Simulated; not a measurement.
# V/MgO/Au: conductance against the thickness of the layer, part 3 of 3

Aim: the conductance of V/MgO/Au junctions as the barrier thickens. The lower electrode is V bcc(001), the upper one Au fcc(001); the barrier is MgO rock salt(001) (non-polar). In the first transport cell, after relaxation, the nearest pair of electrode and barrier is V–O at 2.01 Å, along the normal, at the lower face and Au–Mg at 3.04 Å, along the normal, at the upper one. All share a net of side 3.005 Å, which strains the lower electrode by +0.8 %, the upper one by +2.2 % and the barrier by +0.0 %, against typed lattice constants near PBE's. The first steps treat the bulk electrodes alone.

PBE DFT, plane waves, PAW files (the session's first sound run).

So far, transmission at the Fermi level (a spin, zone mean): step 5 (the open system: T(E)) 1.6e-5; step 6 (23 atoms, atomic planes in the barrier 2, gap between the …) 0.00515; step 7 (25 atoms, atomic planes in the barrier 3, gap between the …) 2.7e-4; step 11 (33 atoms, atomic planes in the barrier 7, gap between the …) 2.4e-8.

## 12. Conductance on a fine mesh, atomic planes in the barrier 9, gap between the electrodes 22.64 Å

System of this step: V/MgO/Au. The cell holds 37 atoms: 11 V, 9 O, 9 Mg and 8 Au. Cell: a = 3.005 Å, b = 3.005 Å, c = 65.429 Å, α = 90.0°, β = 90.0°, γ = 90.0°. Regions: left electrode, 11 atoms (11 V); barrier, 18 atoms (9 O and 9 Mg); right electrode, 8 atoms (8 Au). Vacuum lies along c.

input.yaml reads:

```yaml
crystal:
  lattice:
    - [3.005, 0.0, 0.0]
    - [0.0, 3.005, 0.0]
    - [0.0, 0.0, 65.4285908948]
  atoms:
    - { symbol: V, position: [0.0, 0.0, 0.1069868677] }
    - { symbol: V, position: [0.5, 0.5, 0.1298522106] }
    - { symbol: V, position: [0.0, 0.0, 0.1527175536] }
    - { symbol: V, position: [0.5, 0.5, 0.1755828965] }
    - { symbol: V, position: [0.0, 0.0, 0.1984482394] }
    - { symbol: V, position: [0.5, 0.5, 0.2213135823] }
    - { symbol: V, position: [0.0, 0.0, 0.2441789252] }
    - { symbol: V, position: [0.5, 0.5, 0.2670442681] }
[... 25 atom lines left out ...]
    - { symbol: Au, position: [0.5, 0.5, 0.8014368328] }
    - { symbol: Au, position: [0.0, 0.0, 0.831962266] }
    - { symbol: Au, position: [0.5, 0.5, 0.8624876991] }
    - { symbol: Au, position: [0.0, 0.0, 0.8930131323] }
kpoints:
  mp_grid: { grid: [10, 10, 1] }
scf:
  occupations: { method: fermi_dirac, width: 0.1 }
  max_iter: 150
hamiltonian:
  xc: pbe
output:
  transmission:
    kmesh: [28, 28]
    e_range: [-0.26, 0.27]
    de: 0.0375
    leads: [[4, 5], [33, 34]]
```

Run with:

```sh
> dft run input.yaml --threads 4 --pin off --max-ram 12288MiB --backend cpu --events-out ev --progress --plain --runs-dir out
```

Wall time 6.6 min (4 threads of Arm Neoverse V2, shared host); peak memory 4.4 GiB; 24 min of CPU time.

One spin. Table of transmission, zone mean by energy, zero at the Fermi level:

```
energy (eV)  transmission, zone mean
     -0.260                  2.3e-10
     -0.223                  2.7e-10
     -0.185                  3.1e-10
     -0.147                  3.7e-10
     -0.110                  4.3e-10
     -0.072                  5.6e-10
     -0.035                  6.8e-10
      0.003                  8.0e-10
      0.040                   1.6e-9
      0.077                   1.6e-9
      0.115                   5.4e-9
      0.152                   5.2e-9
      0.190                   7.7e-9
      0.228                   1.9e-8
      0.265                   1.8e-8
```

G = 1.1e6 S/m² (1/G = 9.3e5 Ω µm²), 0.031 times the step before of this kind. Apart from band edges and resonances, the largest error estimate is 48 %, from the mesh across the current. For edges and narrow resonances that could lie between the energies solved the program puts 261 %, while dropping every other energy moves G by 15 %. In the worse lead the potential repeats within 16 meV, which the program lets pass, though it still puts 43 % of error on the junction's conductance through them.

## 13. Conductance on a fine mesh, atomic planes in the barrier 10, gap between the electrodes 24.83 Å

System of this step: V/MgO/Au. The cell holds 39 atoms: 11 V, 10 O, 10 Mg and 8 Au. Its edges and angles: a = 3.005 Å, b = 3.005 Å, c = 67.612 Å, α = 90.0°, β = 90.0°, γ = 90.0°. Regions: left electrode, 11 atoms (11 V); barrier, 20 atoms (10 O and 10 Mg); right electrode, 8 atoms (8 Au). Vacuum lies along c.

input.yaml reads:

```yaml
crystal:
  lattice:
    - [3.005, 0.0, 0.0]
    - [0.0, 3.005, 0.0]
    - [0.0, 0.0, 67.6122164965]
  atoms:
    - { symbol: V, position: [0.0, 0.0, 0.1035315859] }
    - { symbol: V, position: [0.5, 0.5, 0.1256584624] }
    - { symbol: V, position: [0.0, 0.0, 0.147785339] }
    - { symbol: V, position: [0.5, 0.5, 0.1699122155] }
    - { symbol: V, position: [0.0, 0.0, 0.1920390921] }
    - { symbol: V, position: [0.5, 0.5, 0.2141659686] }
    - { symbol: V, position: [0.0, 0.0, 0.2362928452] }
    - { symbol: V, position: [0.5, 0.5, 0.2584197217] }
[... 27 atom lines left out ...]
    - { symbol: Au, position: [0.0, 0.0, 0.8078496919] }
    - { symbol: Au, position: [0.5, 0.5, 0.837389266] }
    - { symbol: Au, position: [0.0, 0.0, 0.86692884] }
    - { symbol: Au, position: [0.5, 0.5, 0.8964684141] }
kpoints:
  mp_grid: { grid: [10, 10, 1] }
scf:
  occupations: { method: fermi_dirac, width: 0.1 }
  max_iter: 150
hamiltonian:
  xc: pbe
output:
  transmission:
    kmesh: [28, 28]
    e_range: [-0.26, 0.27]
    de: 0.0375
    leads: [[4, 5], [35, 36]]
```

It took 7.4 min on 4 threads; peak memory 4.7 GiB; 27 min of CPU time.

G = 2.1e5 S/m² (1/G = 4.7e6 Ω µm²), 0.20 times the step before of this kind. Apart from band edges and resonances, the largest error estimate is 52 %, from the mesh across the current. For edges and narrow resonances that could lie between the energies solved the program puts 181 %, while dropping every other energy moves G by 15 %. In the worse lead the potential repeats within 16 meV, which the program lets pass, though it still puts 39 % of error on the junction's conductance through them.

## 14. Side by side

Times are for 4 threads of Arm Neoverse V2, shared host. The series side by side:

```
no.  gap between the electrodes (Å)  junction conductance (S/m²)  resistance-area product beyond the leads (Ω um²)     time  memory (GiB)
  1                            7.36                      4.59e12                                            0.2173  3.9 min           2.8
  2                            9.54                      2.59e11                                             3.857  4.1 min           2.9
  3                           11.73                      2.00e10                                             50.03  4.6 min           3.2
  4                           13.91                       1.86e9                                             537.7  4.9 min           3.4
  5                           16.09                       2.38e8                                              4199  5.3 min           3.7
  6                           18.28                     34483000                                             28999  5.7 min           3.9
  7                           22.64                      1075500                                            929780  6.6 min           4.4
  8                           24.83                       211840                                           4720500  7.4 min           4.7
```

The runs together. Table of transmission, zone mean by energy, zero at the Fermi level:

```
energy (eV)     7.36    9.54   13.91   16.09    22.64    24.83
     -0.260  0.00683  2.3e-4  1.7e-6  9.1e-8  2.3e-10  4.6e-11
     -0.223  0.00679  2.5e-4  1.7e-6  1.0e-7  2.7e-10  5.4e-11
     -0.185  0.00620  2.7e-4  1.5e-6  1.1e-7  3.1e-10  6.3e-11
     -0.147  0.00619  2.9e-4  1.5e-6  1.3e-7  3.7e-10  7.4e-11
     -0.110  0.00555  2.9e-4  1.4e-6  1.4e-7  4.3e-10  8.9e-11
     -0.072  0.00602  3.6e-4  1.6e-6  1.8e-7  5.6e-10  1.1e-10
     -0.035  0.00545  3.0e-4  1.6e-6  1.8e-7  6.8e-10  1.4e-10
      0.003  0.00515  2.7e-4  1.5e-6  1.8e-7  8.0e-10  1.7e-10
      0.040  0.00518  2.9e-4  2.6e-6  3.5e-7   1.6e-9  3.1e-10
      0.077  0.00488  2.6e-4  2.3e-6  3.1e-7   1.6e-9  3.4e-10
      0.115  0.00496  3.0e-4  4.6e-6  7.8e-7   5.4e-9   1.1e-9
      0.152  0.00481  2.8e-4  4.2e-6  7.2e-7   5.2e-9   1.1e-9
      0.190  0.00471  2.8e-4  4.7e-6  8.6e-7   7.7e-9   1.7e-9
      0.228  0.00481  3.2e-4  7.9e-6  1.6e-6   1.9e-8   4.3e-9
      0.265  0.00468  2.9e-4  6.8e-6  1.4e-6   1.8e-8   4.2e-9
```

## 15. Fit against thickness

This step: Fit of the logarithm of the conductance against the barrier's thickness, from PBE DFT, plane waves, PAW files.

No new run: the logarithm is fitted against the thickness.

This step gave:

- decay constant of the conductance: 0.95 Å⁻¹
- r.m.s. misfit of ln G: 0.56

From the end points alone, β = ln(4.59e+12 / 2.12e+05) / 17.47 Å = 16.89 / 17.47 Å = 0.97 Å⁻¹. One end point carries an error estimate of 52 %; a factor of 1.5 on it would move β by 0.02 Å⁻¹.

## 16. A check of the settings, 27 atoms: output.transmission.temperature = 900.0

This step: PBE DFT, plane waves, PAW files; ballistic transmission by layer matching between semi-infinite leads; changed: output.transmission.temperature = 900.0.

System of this step: V/MgO/Au. The cell holds 27 atoms: 11 V, 4 O, 4 Mg and 8 Au. Its edges and angles: a = 3.005 Å, b = 3.005 Å, c = 54.510 Å, α = 90.0°, β = 90.0°, γ = 90.0°. Regions: left electrode, 11 atoms (11 V); barrier, 8 atoms (4 O and 4 Mg); right electrode, 8 atoms (8 Au). Vacuum lies along c.

It is meant to test how the leads' temperature enters. Where the input is shown as a difference, that is against the step before, not the twin.

input.yaml reads:

```yaml
crystal:
  lattice:
    - [3.005, 0.0, 0.0]
    - [0.0, 3.005, 0.0]
    - [0.0, 0.0, 54.5104628866]
  atoms:
    - { symbol: V, position: [0.0, 0.0, 0.1284157138] }
    - { symbol: V, position: [0.5, 0.5, 0.1558608516] }
    - { symbol: V, position: [0.0, 0.0, 0.1833059894] }
    - { symbol: V, position: [0.5, 0.5, 0.2107511273] }
    - { symbol: V, position: [0.0, 0.0, 0.2381962651] }
    - { symbol: V, position: [0.5, 0.5, 0.2656414029] }
    - { symbol: V, position: [0.0, 0.0, 0.2930865408] }
    - { symbol: V, position: [0.5, 0.5, 0.3205316786] }
[... 15 atom lines left out ...]
    - { symbol: Au, position: [0.0, 0.0, 0.7616657878] }
    - { symbol: Au, position: [0.5, 0.5, 0.7983052872] }
    - { symbol: Au, position: [0.0, 0.0, 0.8349447867] }
    - { symbol: Au, position: [0.5, 0.5, 0.8715842862] }
kpoints:
  mp_grid: { grid: [10, 10, 1] }
scf:
  occupations: { method: fermi_dirac, width: 0.1 }
  max_iter: 150
hamiltonian:
  xc: pbe
output:
  transmission:
    kmesh: [12, 12]
    e_range: [-3, 3]
    de: 0.1
    leads: [[4, 5], [23, 24]]
    temperature: 900.0
  dos: { projected: true, e_range: [-6, 5], de: 0.05 }
  write_potential: true
  write_density: true
  volumetric_format: npy
```

The job ended after 5.1 min (4 threads; peak memory 3.8 GiB).

Numbers from this step:

| Quantity | Value |
| --- | --- |
| free energy | -147204.4378 eV |
| Fermi energy | 11.19 eV |
| transmission at the Fermi level (a spin, zone mean) | 1.64e-5 |
| channels of the lower lead | 2.410 |
| channels of the upper lead | 1.007 |
| ballistic conductance of the lower lead | 2.15e15 S/m² |
| potential step in the upper lead | 12 meV |
| ballistic conductance of the upper lead | 8.50e14 S/m² |
| junction conductance | 2.11e10 S/m² |
| error estimates by source, in the log's order | 0.6, 17.2, 99.6, 19.8, 3.6 % |
| resistance-area product beyond the leads | 47.39 Ω um² |

One spin. Table of transmission, zone mean by energy, zero at the Fermi level:

```
energy (eV)  transmission, zone mean
      -3.00                   0.0118
      -2.80                  0.00900
      -2.70                   0.0197
      -2.60                   0.0197
      -2.40                   0.0113
      -2.20                   8.1e-4
      -2.00                   8.9e-5
      -1.80                   3.6e-5
      -1.60                   2.3e-5
      -1.30                   1.1e-5
      -1.10                   2.2e-5
      -0.90                   2.0e-5
      -0.70                   1.9e-5
      -0.50                   1.6e-5
      -0.30                   8.8e-6
      -0.10                   1.5e-5
       0.00                   1.6e-5
       0.10                   3.9e-5
       0.30                   4.1e-5
       0.50                   1.7e-5
       0.70                   6.7e-6
       0.90                   1.7e-5
       1.10                   1.8e-4
       1.30                   3.1e-4
       1.60                   9.7e-4
       1.80                  0.00291
       2.00                   0.0212
       2.10                   0.0299
       2.20                   0.0277
       2.40                   0.0214
       2.60                   0.0172
       2.70                   0.0263
       2.80                   0.0160
       3.00                  0.00567
```

One spin. Table of open channels, zone mean by energy, zero at the Fermi level:

```
energy (eV)  lower lead  upper lead
      -3.00       0.993        2.31
      -2.80        1.34        2.20
      -2.70        1.37        1.97
      -2.50        1.59        2.28
      -2.40        1.56        1.94
      -2.20        1.83        2.56
      -2.00        1.22        2.32
      -1.90        1.22        1.73
      -1.70       0.854        1.09
      -1.50       0.771       0.799
      -1.40       0.660       0.812
      -1.20        1.60       0.812
      -1.10        1.88       0.812
      -0.90        2.02       0.812
      -0.70        2.35       0.868
      -0.60        2.24       0.840
      -0.40        2.52       0.951
      -0.20        3.02        1.01
      -0.10        2.80        1.01
       0.00        2.41        1.01
       0.10        2.30       0.951
       0.20        2.13        1.01
       0.40        1.39        1.01
       0.60        1.07        1.09
       0.70        1.12        1.15
       0.90        1.10        1.16
       1.10        1.12        1.16
       1.20        1.18        1.16
       1.40        1.12       0.993
       1.50        1.54        1.05
       1.70        2.08        1.05
       1.90        2.31        1.07
       2.00        2.64        1.15
       2.20        2.67        1.10
       2.40        2.58        1.07
       2.50        2.29        1.07
       2.70        1.93        1.01
       2.80        2.92        1.40
       3.00        2.25        1.35
```

Transmission over k1 and k2. At 0.0000 eV from the Fermi level; zeros and values more than six decades under the largest are shown at that floor.

log10 of the mean of each cell; the least values stand at a floor. Values, 12 rows by 12 columns:
```
-9.9 -6.6 -6.4 -9.9 -6.6 -4.1 -4.0 -4.1 -6.6 -9.9 -6.4 -6.6
-9.9 -6.4 -6.1 -8.5 -5.9 -5.0 -4.8 -5.0 -5.9 -8.5 -6.1 -6.4
-6.5 -9.9 -8.5 -9.0 -6.6 -4.8 -3.9 -4.8 -6.6 -9.0 -8.5 -9.9
-6.3 -6.6 -5.9 -6.6 -5.5 -4.9 -5.3 -4.9 -5.5 -6.6 -5.9 -6.6
-4.5 -4.1 -5.0 -4.8 -4.9 -9.9 -4.0 -9.9 -4.9 -4.8 -5.0 -4.1
-9.9 -4.0 -4.8 -3.9 -5.3 -4.0 -9.9 -4.0 -5.3 -3.9 -4.8 -4.0
-4.5 -4.1 -5.0 -4.8 -4.9 -9.9 -4.0 -9.9 -4.9 -4.8 -5.0 -4.1
-6.3 -6.6 -5.9 -6.6 -5.5 -4.9 -5.3 -4.9 -5.5 -6.6 -5.9 -6.6
-6.5 -9.9 -8.5 -9.0 -6.6 -4.8 -3.9 -4.8 -6.6 -9.0 -8.5 -9.9
-9.9 -6.4 -6.1 -8.5 -5.9 -5.0 -4.8 -5.0 -5.9 -8.5 -6.1 -6.4
-9.9 -6.6 -6.4 -9.9 -6.6 -4.1 -4.0 -4.1 -6.6 -9.9 -6.4 -6.6
-9.9 -9.9 -9.9 -6.5 -6.3 -4.5 -9.9 -4.5 -6.3 -6.5 -9.9 -9.9
```
Columns: k1 (b1) from -0.5 to 0.417; rows upwards: k2 (b2) from -0.5 to 0.417.

Open channels of the lower lead over k1 and k2. At 0.0000 eV from the Fermi level.

Ten even steps from '_' (0.00) to '@' (5.00):
```
====::__**%%@@%%**__::==
==::::::::@@@@@@::::::::
==__::::==******==::::__
%%**::====******====::**
%%%%@@****::::::****@@%%
%%@@@@****::::::****@@@@
%%%%@@****::::::****@@%%
%%**::====******====::**
==__::::==******==::::__
==::::::::@@@@@@::::::::
====::__**%%@@%%**__::==
========%%%%%%%%%%======
```
Columns: k1 (b1) from -0.5 to 0.417; rows upwards: k2 (b2) from -0.5 to 0.417.

Open channels of the upper lead over k1 and k2. At 0.0000 eV from the Fermi level.

Values, 12 rows by 12 columns:
```
0.00 1.00 1.00 1.00 1.00 1.00 1.00 1.00 1.00 1.00 1.00 1.00
0.00 1.00 1.00 1.00 1.00 1.00 1.00 1.00 1.00 1.00 1.00 1.00
2.00 1.00 1.00 1.00 1.00 1.00 1.00 1.00 1.00 1.00 1.00 1.00
2.00 1.00 1.00 1.00 1.00 1.00 1.00 1.00 1.00 1.00 1.00 1.00
2.00 1.00 1.00 1.00 1.00 1.00 1.00 1.00 1.00 1.00 1.00 1.00
0.00 1.00 1.00 1.00 1.00 1.00 1.00 1.00 1.00 1.00 1.00 1.00
2.00 1.00 1.00 1.00 1.00 1.00 1.00 1.00 1.00 1.00 1.00 1.00
2.00 1.00 1.00 1.00 1.00 1.00 1.00 1.00 1.00 1.00 1.00 1.00
2.00 1.00 1.00 1.00 1.00 1.00 1.00 1.00 1.00 1.00 1.00 1.00
0.00 1.00 1.00 1.00 1.00 1.00 1.00 1.00 1.00 1.00 1.00 1.00
0.00 1.00 1.00 1.00 1.00 1.00 1.00 1.00 1.00 1.00 1.00 1.00
0.00 0.00 0.00 2.00 2.00 2.00 0.00 2.00 2.00 2.00 0.00 0.00
```
Columns: k1 (b1) from -0.5 to 0.417; rows upwards: k2 (b2) from -0.5 to 0.417.

Projected DOS an atom over height of the atomic layer and energy from the Fermi level. Layers: V V V V V V V V V V V MgO MgO MgO MgO Au Au Au Au Au Au Au Au; projections on atoms miss part of the total, and the computed bands can run out at the top of the range; a column is the mean of 2 neighbouring layers, the last of those left over.

Ten even steps from '0' (0.00 states/eV) to '9' (3.58 states/eV), each cell a mean:
```
345552000000
588883000001
565562000000
544441000000
422211000000
311111000000
521125000000
434431000001
455542000000
454542000101
544452000000
311121012233
333331037678
333331065559
222231155559
111110355659
000000255557
000000257775
000001125654
000001135553
000001125453
000001215451
```
Columns: height of the atomic layer (Å) from 7.75 to 47.5 (not evenly spaced); rows upwards: energy from the Fermi level (eV) from -6 to 3.2.

The temperature enters the conductance and not T(E) itself. With it this window yields a conductance, 2.1e10 S/m², which the twin's didn't.

## 17. A repeat with changed settings, 23 atoms

This step: PBE DFT, plane waves, PAW files; ballistic transmission by layer matching between semi-infinite leads; changed: output.transmission.leads = null.

System of this step: V/MgO/Au. The cell holds 23 atoms: 11 V, 2 O, 2 Mg and 8 Au. Cell: a = 3.005 Å, b = 3.005 Å, c = 50.143 Å, α = 90.0°, β = 90.0°, γ = 90.0°. Regions: left electrode, 11 atoms (11 V); barrier, 4 atoms (2 O and 2 Mg); right electrode, 8 atoms (8 Au). Vacuum lies along c.

This run repeats an earlier one, its twin (the conductance run, 2 atomic planes between the electrodes), with one setting changed (output.transmission.leads; files written aside). It is meant to test whether the program finds a usable lead, or takes the one named. Where the input is shown as a difference, that is against the step before, not the twin.

input.yaml reads:

```yaml
crystal:
  lattice:
    - [3.005, 0.0, 0.0]
    - [0.0, 3.005, 0.0]
    - [0.0, 0.0, 50.1432116834]
  atoms:
    - { symbol: V, position: [0.0, 0.0, 0.1396001525] }
    - { symbol: V, position: [0.5, 0.5, 0.1694356401] }
    - { symbol: V, position: [0.0, 0.0, 0.1992711276] }
    - { symbol: V, position: [0.5, 0.5, 0.2291066151] }
    - { symbol: V, position: [0.0, 0.0, 0.2589421027] }
    - { symbol: V, position: [0.5, 0.5, 0.2887775902] }
    - { symbol: V, position: [0.0, 0.0, 0.3186130778] }
    - { symbol: V, position: [0.5, 0.5, 0.3484485653] }
    - { symbol: V, position: [0.0, 0.0, 0.3782840528] }
    - { symbol: V, position: [0.5, 0.5, 0.4081195404] }
    - { symbol: V, position: [0.0, 0.0, 0.4350265746] }
    - { symbol: O, position: [0.0, 0.0, 0.4751863494] }
    - { symbol: Mg, position: [0.5, 0.5, 0.4768858571] }
    - { symbol: O, position: [0.5, 0.5, 0.5177520536] }
    - { symbol: Mg, position: [0.0, 0.0, 0.5210800652] }
    - { symbol: Au, position: [0.0, 0.0, 0.5817925815] }
    - { symbol: Au, position: [0.5, 0.5, 0.6214160237] }
    - { symbol: Au, position: [0.0, 0.0, 0.661246661] }
    - { symbol: Au, position: [0.5, 0.5, 0.7010772983] }
    - { symbol: Au, position: [0.0, 0.0, 0.7409079356] }
    - { symbol: Au, position: [0.5, 0.5, 0.7807385729] }
    - { symbol: Au, position: [0.0, 0.0, 0.8205692102] }
    - { symbol: Au, position: [0.5, 0.5, 0.8603998475] }
kpoints:
  mp_grid: { grid: [10, 10, 1] }
scf:
  occupations: { method: fermi_dirac, width: 0.1 }
  max_iter: 150
hamiltonian:
  xc: pbe
output:
  transmission: { kmesh: [28, 28], e_range: [-0.26, 0.27], de: 0.0375 }
```

Run time: 9.9 min. Hardware: 4 threads; peak memory 2.8 GiB.

This number moved little. The conductance is 4.6e12 S/m² against 4.6e12 S/m² in the twin: no change within 1 %, at 2.6 times the CPU time.

The two runs compared:

```
                                        quantity  this run  sound run  difference
                     junction conductance (S/m²)  4.586e12   4.586e12       5.0e8
resistance-area product beyond the leads (Ω um²)   0.21725    0.21727     -2.0e-5
```

## 18. What came out

| Property | Result |
| --- | --- |
| 1/G at 7.36 Å gap | 0.218 Ω um² |
| 1/G at 24.8 Å gap | 4.7e6 Ω um² |
| decay constant β | 0.95 Å⁻¹ |

In words: A fit of ln G against d gives β = 0.95 Å⁻¹, and step by step the slopes are 1.32, 1.17, 1.09, 0.94, 0.88, 0.80 and 0.74 Å⁻¹. They differ by more than a fifth, so the fit is an average; how much of this is a real bend and how much error of the runs wasn't traced. At the Fermi level the layers of the barrier in the wide-window run (4 planes) hold from 0.0014 to 0.053 states an eV and atom. For band edges and narrow resonances between the energies solved the program's estimate reaches 321 %, so such features can't be ruled out. The program's largest other error estimate on these conductances is 60 %, from the leads' potential steps, in the run that gave 2.0e10 S/m². No spin-orbit coupling, phonons, disorder or image charges enter; the interfaces are ordered, one cell wide and lattice-matched by strain. Semilocal gaps are too small, which can bring a band edge of the barrier nearer to the Fermi level than it is.

[Logs are printed without paths, hosts, clocks, repeated set-up lines and the standing remarks that a program may print on its own settings, such as how far it seeks lower states.]

[Hosts, paths, dates, database ids (printed as entryN), source tags and the programs' standing remarks are cut or masked in the printed files.]
